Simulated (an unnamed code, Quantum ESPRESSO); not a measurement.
# Mode couplings of MgTl in the Bh ordering in a second program

What λ does ph.x give for MgTl in the Bh ordering, and how does it hang on the broadening? The first relaxation steps of the session are not shown, so no cell shown is the starting entry, unless a step says so.

Program: the unnamed code and Quantum ESPRESSO 7.5. Level of theory: DFT PBE, scalar-relativistic, plane waves, PAW, in the first sound run; inputs show where later runs differ. Results are calculated unless marked as measured.

The structure was built from a prototype and need not be the compound's stable phase.

## Step 1: The cell after earlier relaxation steps

It takes space group P-6m2 (No. 187, hexagonal). The conventional cell has a = 3.468 Å, b = 3.468 Å, c = 4.985 Å, α = 90.00°, β = 90.00°, γ = 120.00°. Mg has 6 Tl at 3.20 Å and 6 Mg at 3.47 Å nearest. Tl has 6 Mg at 3.20 Å and 6 Tl at 3.47 Å nearest. Farther neighbours are not listed.

Coordinates:

```cif
data_structure
_symmetry_space_group_name_H-M 'P 1'
_symmetry_Int_Tables_number 1
_cell_length_a 3.4683
_cell_length_b 3.4683
_cell_length_c 4.9854
_cell_angle_alpha 90.000
_cell_angle_beta 90.000
_cell_angle_gamma 120.000
_cell_volume 51.94
loop_
_atom_site_label
_atom_site_type_symbol
_atom_site_fract_x
_atom_site_fract_y
_atom_site_fract_z
_atom_site_occupancy
Mg1 Mg 0.33333 0.66667 0.25000 1
Tl2 Tl 0.66667 0.33333 0.75000 1
```

## Step 2: Tight relaxation

Phonons are second derivatives about the minimum, so the remaining forces must be small: the thresholds are tightened. Earlier relaxation steps are not shown.

The input, input.yaml:

```yaml
crystal:
  lattice:
    - [3.4683292442, 3.0121e-06, 0.0]
    - [-1.7341672307, 3.0036597281, 0.0]
    - [0.0, 0.0, 4.9853975589]
  atoms:
    - { symbol: Mg, position: [0.3333333333, 0.6666666667, 0.25] }
    - { symbol: Tl, position: [0.6666666667, 0.3333333333, 0.75] }
kpoints:
  mp_grid: { grid: [12, 12, 6] }
hamiltonian:
  xc: pbe
scf:
  occupations: { method: methfessel_paxton, width: 0.2 }
output:
  forces: true
  stress: true
  eigenvalues: true
relax:
  adjacent_minimum: "off"
  f_tol: 0.001
  max_steps: 60
  cell: { stress_tol: 0.01 }
```

On the command line:

```bash
$ dft run input.yaml --threads 4 --pin off --max-ram 8192MiB --backend cpu --events-out ev --progress --plain --runs-dir out
```

Numbers of over 12 decimals in the logs are rounded to 6 here.

The log of the run:

```text
[the first part of the log is left out]
  E_hartree    = 909.298826
  E_xc         = -259.114228
  E_vxc        = -178.894804  (∫ρ·V_xc dr)
  E_paw        = -10457.431121  (= ΣΔE_a)
  E_vpaw       = -302.533665  (= ΣTr[D̂ρ^β])
  E_aug_tail   = 0.000033  (compensation charges beyond the density's cutoff)
  E_ewald      = -1868.502725
  E_smearing   = 0.000296  (= −TS)
  E_closure    = 0.000000  (closes the sum)
  Σ components = -13367.994059   (vs F -13367.994059, Δ=0.00e0)
--- Forces (eV/Å), atoms counted from 1 ---
  atom   1  Mg     0.00000000    -0.00000000    -0.00000000
  atom   2  Tl    -0.00000000     0.00000000    -0.00000000
  max |Σ_I F_I| component: 1.85e-17 eV/Å
--- Stress (GPa, compression-positive) ---
       -0.001080       0.000000       0.000000
        0.000000      -0.001080       0.000000
        0.000000       0.000000      -0.001947
  P = ⅓ Tr σ = -0.0014 GPa (-0.014 kbar)
--- Band table (eV; the first three rows and the last of 76) ---
  k-point 0: bands = ["-68.1974", "-34.9580", "-34.9452", "-34.9452", "-3.4019", "-3.2640", "-3.2640", "-3.0194", "-3.0194", "-0.9155", "6.4407", "6.9839", "15.8959", "15.8959", "17.9197", "18.2932"]
  k-point 1: bands = ["-68.1974", "-34.9580", "-34.9452", "-34.9452", "-3.3958", "-3.2640", "-3.2640", "-3.0204", "-3.0204", "-0.7877", "4.7898", "9.0005", "16.0828", "16.0828", "17.9144", "18.3097"]
  k-point 2: bands = ["-68.1974", "-34.9580", "-34.9452", "-34.9452", "-3.3839", "-3.2638", "-3.2638", "-3.0225", "-3.0225", "-0.4705", "3.3906", "11.5427", "16.5867", "16.5867", "17.0837", "18.3412"]
  k-point 75: bands = ["-68.1968", "-34.9569", "-34.9514", "-34.9513", "-3.2562", "-3.2373", "-3.1248", "-3.0991", "-3.0395", "3.9105", "7.5198", "7.5588", "8.1065", "9.2078", "9.5490", "18.6632"]
--- Relaxed structure (3 steps of the walk, 3 accepted, 1 SCFs on fresh bases) ---
  F+E_penalty+E_count = -13367.99405866 eV   max|allowed force component| = 8.095e-18 eV/Å   (the final SCF, on the basis selected at the relaxed cell)
  cell:  # Å, volume = 51.9262 Å³
    - [3.465702, 3.0098446524374783e-6, 0]
    - [-1.732854, 3.001385, 0]
    - [0, 0, 4.991987]
  atoms:
    - { symbol: Mg, position: [0.333333, 0.666667, 0.250000] }
    - { symbol: Tl, position: [0.666667, 0.333333, 0.75] }
```

Wall time 5.8 s (4 threads of Arm Neoverse V1, shared host); peak memory 0.41 GiB; 22 s of CPU time.

Step by step:

```
step  energy less that of the first step (eV)  largest force component (eV/Å)  pressure (GPa)  volume (Å³)
   1                                   0.0000                          0.0000           -0.01        51.94
   2                                   0.0000                          0.0000            0.00        51.93
   3                                   0.0000                          0.0000            0.00        51.93
   4                                   0.0000                          0.0000            0.00        51.93
```

The log counts 1 steps on a newly chosen plane-wave basis, not all of them marked here; energy and pressure can jump at such steps.

```
conventional cell, symmetrised  before  after  change
                         a (Å)   3.468  3.466  -0.1 %
                         b (Å)   3.468  3.466  -0.1 %
                         c (Å)   4.985  4.992  +0.1 %
              volume (Å³/atom)   25.97  25.96  -0.0 %
```

The relaxed structure:

```
Mg Tl
1.0
     3.46570    0.00000    0.00000
    -1.73285    3.00138    0.00000
     0.00000    0.00000    4.99199
Mg Tl
1 1
Direct
  0.33333 0.66667 0.25000
  0.66667 0.33333 0.75000
```

This step gave:

| Item | Value |
| --- | --- |
| pressure | -0.001369 GPa |
| volume per atom | 25.96 Å³ |
| metallic on mesh | yes |
| gap on the k-mesh | 0 eV |

The largest force is now zero by symmetry and the largest stress component 0.0019 GPa.

## Step 3: Second program, ground state

ph.x needs a tightly converged ground state on the same k mesh; the cell is that of the step before.

This step: DFT PBE, scalar-relativistic, plane waves, GBRV ultrasoft pseudopotentials (Quantum ESPRESSO 7.5).

The input, pw.in:

```
 &control
    calculation='scf',
    prefix='x',
    outdir='./tmp',
    pseudo_dir='./pseudo',
    tprnfor=.true.,
    tstress=.true.,
 /
 &system
    ibrav=0,
    nat=2,
    ntyp=2,
    ecutwfc=52.0,
    ecutrho=416.0,
    occupations='smearing',
    smearing='fd',
    degauss=0.00734986,
    nbnd=21,
 /
 &electrons
    conv_thr=1.0d-11,
    mixing_beta=0.5,
 /
ATOMIC_SPECIES
 Mg     24.3050  Mg.upf
 Tl    204.3800  Tl.upf
CELL_PARAMETERS angstrom
     3.465702475    0.000003010    0.000000000
    -1.732853844    3.001384880    0.000000000
     0.000000000    0.000000000    4.991987394
ATOMIC_POSITIONS crystal
 Mg     0.333333333   0.666666667   0.250000000
 Tl     0.666666667   0.333333333   0.750000000
K_POINTS automatic
 8 8 4 0 0 0
```

On the command line:

```bash
$ OMP_NUM_THREADS=1 mpirun -n 4 pw.x -nk 4 -in pw.in > pw.x.log
```

The log of the run:

```text
Program PWSCF v.7.5

     This program is part of the open-source Quantum ESPRESSO suite
     for quantum simulation of materials; please cite
         "P. Giannozzi et al., J. Phys.:Condens. Matter 21 395502 (2009);
         "P. Giannozzi et al., J. Phys.:Condens. Matter 29 465901 (2017);
         "P. Giannozzi et al., J. Chem. Phys. 152 154105 (2020);
     in publications or presentations arising from this work. More details at

     Message from routine setup:
     using ibrav=0 with symmetry is DISCOURAGED, use correct ibrav instead

     G-vector sticks info
     --------------------
     sticks:   dense  smooth     PW     G-vecs:    dense   smooth      PW
     Sum        1237     613    187                50233    17743    2945

     Using Slab Decomposition

     bravais-lattice index     =            0
     lattice parameter (alat)  =       6.5492  a.u.
     unit-cell volume          =     350.4155 (a.u.)^3
     number of atoms/cell      =            2
     number of atomic types    =            2
     number of electrons       =        23.00
     number of Kohn-Sham states=           21
     kinetic-energy cutoff     =      52.0000  Ry
     charge density cutoff     =     416.0000  Ry
     scf convergence threshold =      1.0E-11
     mixing beta               =       0.5000
     number of iterations used =            8  plain     mixing
     Exchange-correlation= SLA  PW   PBE  PBE
                           (   1   4   3   4   0   0   0)

     celldm(1)=   6.549229  celldm(2)=   0.000000  celldm(3)=   0.000000
     celldm(4)=   0.000000  celldm(5)=   0.000000  celldm(6)=   0.000000

     crystal axes: (cart. coord. in units of alat)
               a(1) = (   1.000000   0.000001   0.000000 )
               a(2) = (  -0.500001   0.866025   0.000000 )
               a(3) = (   0.000000   0.000000   1.440397 )

     reciprocal axes: (cart. coord. in units 2 pi/alat)
               b(1) = (  0.999999  0.577351 -0.000000 )
               b(2) = ( -0.000001  1.154701  0.000000 )
               b(3) = (  0.000000 -0.000000  0.694253 )

     PseudoPot. # 1 for Mg read from file:
     ./pseudo/Mg.upf
     Pseudo is Ultrasoft, Zval = 10.0
     Using radial grid of  821 points,  7 beta functions with:
                l(1) =   0
                l(2) =   0
                l(3) =   0
                l(4) =   1
                l(5) =   1
                l(6) =   2
                l(7) =   2
     Q(r) pseudized with  8 coefficients,  rinner =    1.200   1.200   1.200
                                                       1.200   1.200

     PseudoPot. # 2 for Tl read from file:
     ./pseudo/Tl.upf
     Pseudo is Ultrasoft + core correction, Zval = 13.0
     Using radial grid of  899 points,  6 beta functions with:
                l(1) =   0
                l(2) =   0
                l(3) =   1
                l(4) =   1
                l(5) =   2
                l(6) =   2
     Q(r) pseudized with  6 coefficients,  rinner =    1.100   1.100   1.100
                                                       1.100   1.100

     atomic species   valence    mass     pseudopotential
     Mg               10.00    24.30500     Mg( 1.00)
     Tl               13.00   204.38000     Tl( 1.00)

      6 Sym. Ops. (no inversion) found ( 3 have fractional translation)

   Cartesian axes

     site n.     atom                  positions (alat units)
         1        Mg     tau(   1) = (  -0.0000005   0.5773503   0.3600992  )
         2        Tl     tau(   2) = (   0.4999997   0.2886756   1.0802977  )

     number of k points=    36  Fermi-Dirac smearing, width (Ry)=  0.0073
                       cart. coord. in units 2pi/alat
        k(    1) = (   0.0000000   0.0000000   0.0000000), wk =   0.0078125
        k(    2) = (   0.0000000   0.0000000   0.1735633), wk =   0.0156250
        k(    3) = (   0.0000000   0.0000000  -0.3471265), wk =   0.0078125
        k(    4) = (  -0.0000001   0.1443376   0.0000000), wk =   0.0468750
        k(    5) = (  -0.0000001   0.1443376   0.1735633), wk =   0.0937500
        k(    6) = (  -0.0000001   0.1443376  -0.3471265), wk =   0.0468750
        k(    7) = (  -0.0000003   0.2886751   0.0000000), wk =   0.0468750
        k(    8) = (  -0.0000003   0.2886751   0.1735633), wk =   0.0937500
        k(    9) = (  -0.0000003   0.2886751  -0.3471265), wk =   0.0468750
        k(   10) = (  -0.0000004   0.4330127   0.0000000), wk =   0.0468750
        k(   11) = (  -0.0000004   0.4330127   0.1735633), wk =   0.0937500
        k(   12) = (  -0.0000004   0.4330127  -0.3471265), wk =   0.0468750
        k(   13) = (   0.0000005  -0.5773503   0.0000000), wk =   0.0234375
        k(   14) = (   0.0000005  -0.5773503   0.1735633), wk =   0.0468750
        k(   15) = (   0.0000005  -0.5773503  -0.3471265), wk =   0.0234375
        k(   16) = (   0.1249998   0.2165065   0.0000000), wk =   0.0468750
[...]
k(   29) = (   0.1250003  -0.3608438   0.1735633), wk =   0.0937500
        k(   30) = (   0.1250003  -0.3608438  -0.3471265), wk =   0.0468750
        k(   31) = (   0.2499996   0.4330129   0.0000000), wk =   0.0468750
        k(   32) = (   0.2499996   0.4330129   0.1735633), wk =   0.0937500
        k(   33) = (   0.2499996   0.4330129  -0.3471265), wk =   0.0468750
        k(   34) = (   0.2499995   0.5773505   0.0000000), wk =   0.0468750
        k(   35) = (   0.2499995   0.5773505   0.1735633), wk =   0.0937500
        k(   36) = (   0.2499995   0.5773505  -0.3471265), wk =   0.0468750

     Dense  grid:    50233 G-vectors     FFT dimensions: (  45,  45,  64)

     Smooth grid:    17743 G-vectors     FFT dimensions: (  32,  32,  48)

     Check: negative core charge=   -0.000001

     Initial potential from superposition of free atoms

     starting charge      22.6949, renormalised to      23.0000

     negative rho (up, down):  5.152E-02 0.000E+00
     Starting wfcs are   14 randomized atomic wfcs +    7 random wfcs

     Self-consistent Calculation

     iteration #  1     ecut=    52.00 Ry     beta= 0.50
     Davidson diagonalization with overlap
     ethr =  1.00E-02,  avg # of iterations =  6.9

     Threshold (ethr) on eigenvalues was too large:
     Diagonalizing with lowered threshold

     Davidson diagonalization with overlap
     ethr =  3.86E-04,  avg # of iterations =  2.1

     negative rho (up, down):  5.086E-02 0.000E+00

     total energy              =    -270.28080627 Ry
     estimated scf accuracy    <       0.09161178 Ry

     iteration #  2     ecut=    52.00 Ry     beta= 0.50
[...]
negative rho (up, down):  5.192E-02 0.000E+00

     total energy              =    -270.29487763 Ry
     estimated scf accuracy    <          1.1E-10 Ry

     iteration # 10     ecut=    52.00 Ry     beta= 0.50
     Davidson diagonalization with overlap
     ethr =  4.79E-13,  avg # of iterations =  2.9

     negative rho (up, down):  5.192E-02 0.000E+00

     total energy              =    -270.29487763 Ry
     estimated scf accuracy    <          2.2E-11 Ry

     iteration # 11     ecut=    52.00 Ry     beta= 0.50
     Davidson diagonalization with overlap
     ethr =  1.00E-13,  avg # of iterations =  2.1

     negative rho (up, down):  5.192E-02 0.000E+00

     End of self-consistent calculation

          k = 0.0000 0.0000 0.0000 (  2235 PWs)   bands (ev):

   -68.0909 -34.8654 -34.8492 -34.8492  -3.3317  -3.2003  -3.2003  -2.9504
    -2.9504  -0.8537   6.5166   7.0696  15.9699  15.9699  18.0121  18.4010
    18.4010  19.3429  21.6913  21.6913  21.9566

          k = 0.0000 0.0000 0.1736 (  2218 PWs)   bands (ev):

   -68.0909 -34.8654 -34.8492 -34.8492  -3.3199  -3.2002  -3.2002  -2.9524
    -2.9524  -0.5821   4.0983  10.3233  16.3757  16.3757  17.8435  18.4357
    18.4357  19.2591  20.2413  20.2413  20.2851

          k = 0.0000 0.0000-0.3471 (  2242 PWs)   bands (ev):

   -68.0909 -34.8654 -34.8492 -34.8492  -3.3086  -3.2000  -3.2000  -2.9545
    -2.9545  -0.2044   2.9011  13.8883  15.0627  17.0606  17.0606  18.4503
    18.4503  18.9499  18.9499  19.0355  19.5266

          k =-0.0000 0.1443 0.0000 (  2219 PWs)   bands (ev):

   -68.0908 -34.8652 -34.8504 -34.8495  -3.2946  -3.2084  -3.1381  -2.9986
    -2.9602  -0.5824   6.8301   7.2914  13.4320  14.9908  16.7391  19.3752
    19.4226  19.5693  20.2959  21.2435  21.3236

          k =-0.0000 0.1443 0.1736 (  2236 PWs)   bands (ev):

   -68.0908 -34.8653 -34.8504 -34.8495  -3.2840  -3.2049  -3.1380  -3.0035
    -2.9623  -0.3153   4.3883  10.5570  13.8058  15.3851  16.6936  17.4074
    18.5169  19.1911  19.7283  20.4905  21.2632

          k =-0.0000 0.1443-0.3471 (  2228 PWs)   bands (ev):

   -68.0908 -34.8653 -34.8504 -34.8495  -3.2745  -3.2006  -3.1378  -3.0083
    -2.9644   0.0532   3.2033  14.1047  14.2157  15.6319  15.7311  16.1490
    17.2203  17.9044  18.3644  20.6322  22.0671

          k =-0.0000 0.2887 0.0000 (  2219 PWs)   bands (ev):

   -68.0906 -34.8649 -34.8535 -34.8503  -3.3310  -3.1196  -3.1100  -2.9836
    -2.9835   0.2584   7.7202   7.9064  10.1356  13.6812  15.4530  16.6048
    16.6428  19.4866  20.3037  20.7109  21.5630

          k =-0.0000 0.2887 0.1736 (  2223 PWs)   bands (ev):

   -68.0906 -34.8649 -34.8535 -34.8503  -3.3286  -3.1217  -3.1008  -2.9859
    -2.9834   0.5140   5.2259  10.1764  11.5167  13.9113  14.0586  16.0834
    17.5637  18.3038  19.6543  20.9145  22.6825

          k =-0.0000 0.2887-0.3471 (  2240 PWs)   bands (ev):

[...]
16.2041  16.8412  17.7443  22.9835  22.9911

          k =-0.0000 0.4330 0.0000 (  2225 PWs)   bands (ev):

[...]
15.4387  18.6893  19.4163  20.2738  21.6613

          k =-0.0000 0.4330 0.1736 (  2219 PWs)   bands (ev):

[...]
16.7889  16.8704  18.3752  21.9772  22.5552

          k =-0.0000 0.4330-0.3471 (  2208 PWs)   bands (ev):

[...]
16.3053  16.9664  17.6768  20.9340  22.0523

          k = 0.0000-0.5774 0.0000 (  2218 PWs)   bands (ev):

[...]
15.1828  18.3995  19.1177  20.1214  21.5986

          k = 0.0000-0.5774 0.1736 (  2214 PWs)   bands (ev):

[...]
15.6660  16.6327  18.0441  22.3579  23.1500

          k = 0.0000-0.5774-0.3471 (  2204 PWs)   bands (ev):

[...]
16.4377  17.7533  18.0970  19.7569  20.8481

          k = 0.1250 0.2165 0.0000 (  2233 PWs)   bands (ev):

[...]
18.0732  18.6660  18.9270  19.3907  22.9140

          k = 0.1250 0.2165 0.1736 (  2233 PWs)   bands (ev):

[...]
k = 0.1250 0.2165-0.3471 (  2226 PWs)   bands (ev):

[...]
k = 0.1250 0.3608 0.0000 (  2217 PWs)   bands (ev):

[...]
k = 0.1250 0.3608 0.1736 (  2223 PWs)   bands (ev):

[...]
k = 0.1250 0.3608-0.3471 (  2224 PWs)   bands (ev):

[...]
k = 0.1250 0.5052 0.0000 (  2222 PWs)   bands (ev):

[...]
k = 0.1250 0.5052 0.1736 (  2199 PWs)   bands (ev):

[...]
k = 0.1250 0.5052-0.3471 (  2212 PWs)   bands (ev):

[...]
k = 0.1250-0.5052 0.0000 (  2222 PWs)   bands (ev):

[...]
k = 0.1250-0.5052 0.1736 (  2199 PWs)   bands (ev):

[...]
k = 0.1250-0.5052-0.3471 (  2212 PWs)   bands (ev):

[...]
k = 0.1250-0.3608 0.0000 (  2217 PWs)   bands (ev):

[...]
k = 0.1250-0.3608 0.1736 (  2223 PWs)   bands (ev):

[...]
18.0266  18.3699  20.0288  21.0696  21.5818

          k = 0.1250-0.3608-0.3471 (  2224 PWs)   bands (ev):

[...]
16.5769  18.8860  19.4514  22.0361  22.0847

          k = 0.2500 0.4330 0.0000 (  2204 PWs)   bands (ev):

[...]
14.9919  15.5241  20.7394  21.0746  25.2262

          k = 0.2500 0.4330 0.1736 (  2210 PWs)   bands (ev):

[...]
17.3813  18.1793  20.9455  21.1432  23.1915

          k = 0.2500 0.4330-0.3471 (  2220 PWs)   bands (ev):

   -68.0904 -34.8644 -34.8563 -34.8530  -3.2215  -3.2034  -3.0868  -3.0618
    -2.8619   2.9299   6.1731   7.9786   9.9753  10.2463  11.0363  17.4746
    17.5714  20.8865  20.9060  21.5195  21.5894

          k = 0.2500 0.5774 0.0000 (  2202 PWs)   bands (ev):

   -68.0903 -34.8642 -34.8564 -34.8541  -3.1993  -3.1795  -3.1138  -2.9931
    -2.9476   3.3513   6.1217   8.0089  10.7548  11.5603  12.2799  13.1414
    14.3370  14.9889  20.6929  23.9933  24.6483

          k = 0.2500 0.5774 0.1736 (  2213 PWs)   bands (ev):

   -68.0903 -34.8643 -34.8564 -34.8541  -3.2098  -3.1772  -3.1200  -2.9741
    -2.9463   3.5509   6.4880   8.2249   8.6328  10.2579  11.8780  14.8413
    16.0187  17.6758  20.9037  23.6993  23.8166

          k = 0.2500 0.5774-0.3471 (  2216 PWs)   bands (ev):

   -68.0903 -34.8643 -34.8564 -34.8541  -3.2201  -3.1748  -3.1262  -2.9553
    -2.9447   3.8123   7.0865   7.3317   8.9205   9.1248  10.5322  18.4842
    18.5802  19.6227  20.3488  21.2741  21.7385

     the Fermi energy is     8.3974 ev

!    total energy              =    -270.29487763 Ry
     estimated scf accuracy    <          6.7E-13 Ry
     smearing contrib. (-TS)   =      -0.00128819 Ry
     internal energy E=F+TS    =    -270.29358944 Ry

     The total energy is F=E-TS. E is the sum of the following terms:
     one-electron contribution =    -125.57342978 Ry
     hartree contribution      =      71.58821587 Ry
     xc contribution           =     -78.97595824 Ry
     ewald contribution        =    -137.33241729 Ry

     convergence has been achieved in  11 iterations

     negative rho (up, down):  5.192E-02 0.000E+00

     Forces acting on atoms (cartesian axes, Ry/au):

     atom    1 type  1   force =     0.00000000    0.00000000    0.00000000
     atom    2 type  2   force =     0.00000000    0.00000000    0.00000000

     Total force =     0.000000     Total SCF correction =     0.000000

     Computing stress (Cartesian axis) and pressure

     negative rho (up, down):  5.192E-02 0.000E+00
          total   stress  (Ry/bohr**3)                   (kbar)     P=        2.28
  -0.00001589   0.00000000   0.00000000           -2.34        0.00        0.00
   0.00000000  -0.00001589   0.00000000            0.00       -2.34        0.00
   0.00000000   0.00000000   0.00007832            0.00        0.00       11.52

     Writing all to output data dir ./tmp/x.save/ :
     XML data file, charge density, pseudopotentials, collected wavefunctions

   JOB DONE.
```

Hardware: 4 MPI ranks.

This step gave:

- pressure: 0.2280 GPa

With these potentials, mesh and smearing the cell is at 0.23 GPa.

(Part 1 of 4 ends here.)

[Logs are printed without paths, hosts, clocks, repeated set-up lines and the standing remarks that a program may print on its own settings, such as how far it seeks lower states.]

[Hosts, paths, dates, database ids (printed as entryN), source tags and the programs' standing remarks are cut or masked in the printed files.]
